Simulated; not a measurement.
# Calculated records

## The stack of Ti2CO2 MXene under 2H-CrS2, upper layer turned by 180° under a gate

The cell holds 8 atoms: 2 O, 2 Ti, 1 C, 2 S and 1 Cr. Its edges and angles: a = 3.010 Å, b = 3.010 Å, c = 50.788 Å, α = 90.0°, β = 90.0°, γ = 120.0°. Regions: layer 1: Ti2CO2 MXene, 5 atoms (2 O, 2 Ti and 1 C); layer 2: 2H-CrS2, 3 atoms (2 S and 1 Cr). Vacuum lies along c.

| Item | Value |
| --- | --- |
| method | plane-wave DFT, PBE-D3(BJ), built-in PAW (and 1 further level or step) |
| program | unnamed code |
| settings of one run | cutoff 420 eV, 42×42×1 k-mesh, Fermi-Dirac occupations, smearing width 0.05 eV, 2 layers, stack of Ti2CO2 MXene under 2H-CrS2, upper layer turned by 180°, gates one, above, added electrons 0, PAW set soft 2, distance from the layer to a gate 6 Å |
| cost | 10 runs, 33 min in all on 8 threads of Intel Xeon Platinum 8259CL at 2.50GHz (Skylake/Cascade Lake), shared host (the runs of this entry) |
| notes | The program’s warnings: xc potential rough in thin density. The first relaxation ran with spin and lost its moment, and the later runs have none; other magnetic states were not tried. The MXene’s terminations sit over the metal atoms of its far layer; the site over carbon or nitrogen, which some compounds prefer, was not run. |
| gap with uncharged gates | 0.310 eV |
| gate voltage at 6×10¹³ holes per cm² | -5.58 V |
| gate voltage at 6×10¹³ electrons per cm² | +6.13 V |
| total capacitance near 4×10¹³ holes per cm² | 1.74 µF/cm² |

Putting 6×10¹³ holes per cm² on the layer takes -5.58 V on the gate; how far the Fermi level moves against the bands is taken for single layers without spin and with an even electron count alone. Between the first holes and the first electrons the voltage runs over 1.01 V: the drop across the plates for that charge, plus the way of the Fermi level through the region of the 0.31 eV gap. The zero of the voltage lies where the smearing puts the uncharged Fermi level.

[Hosts, paths, dates, database ids (printed as entryN), source tags and the programs' standing remarks are cut or masked in the printed files.]

[Maps of the electrostatic potential energy from the program leave out the sawtooth potential of an applied field or a dipole correction, so their vacuum need not be flat; planar profiles and work functions include it.]
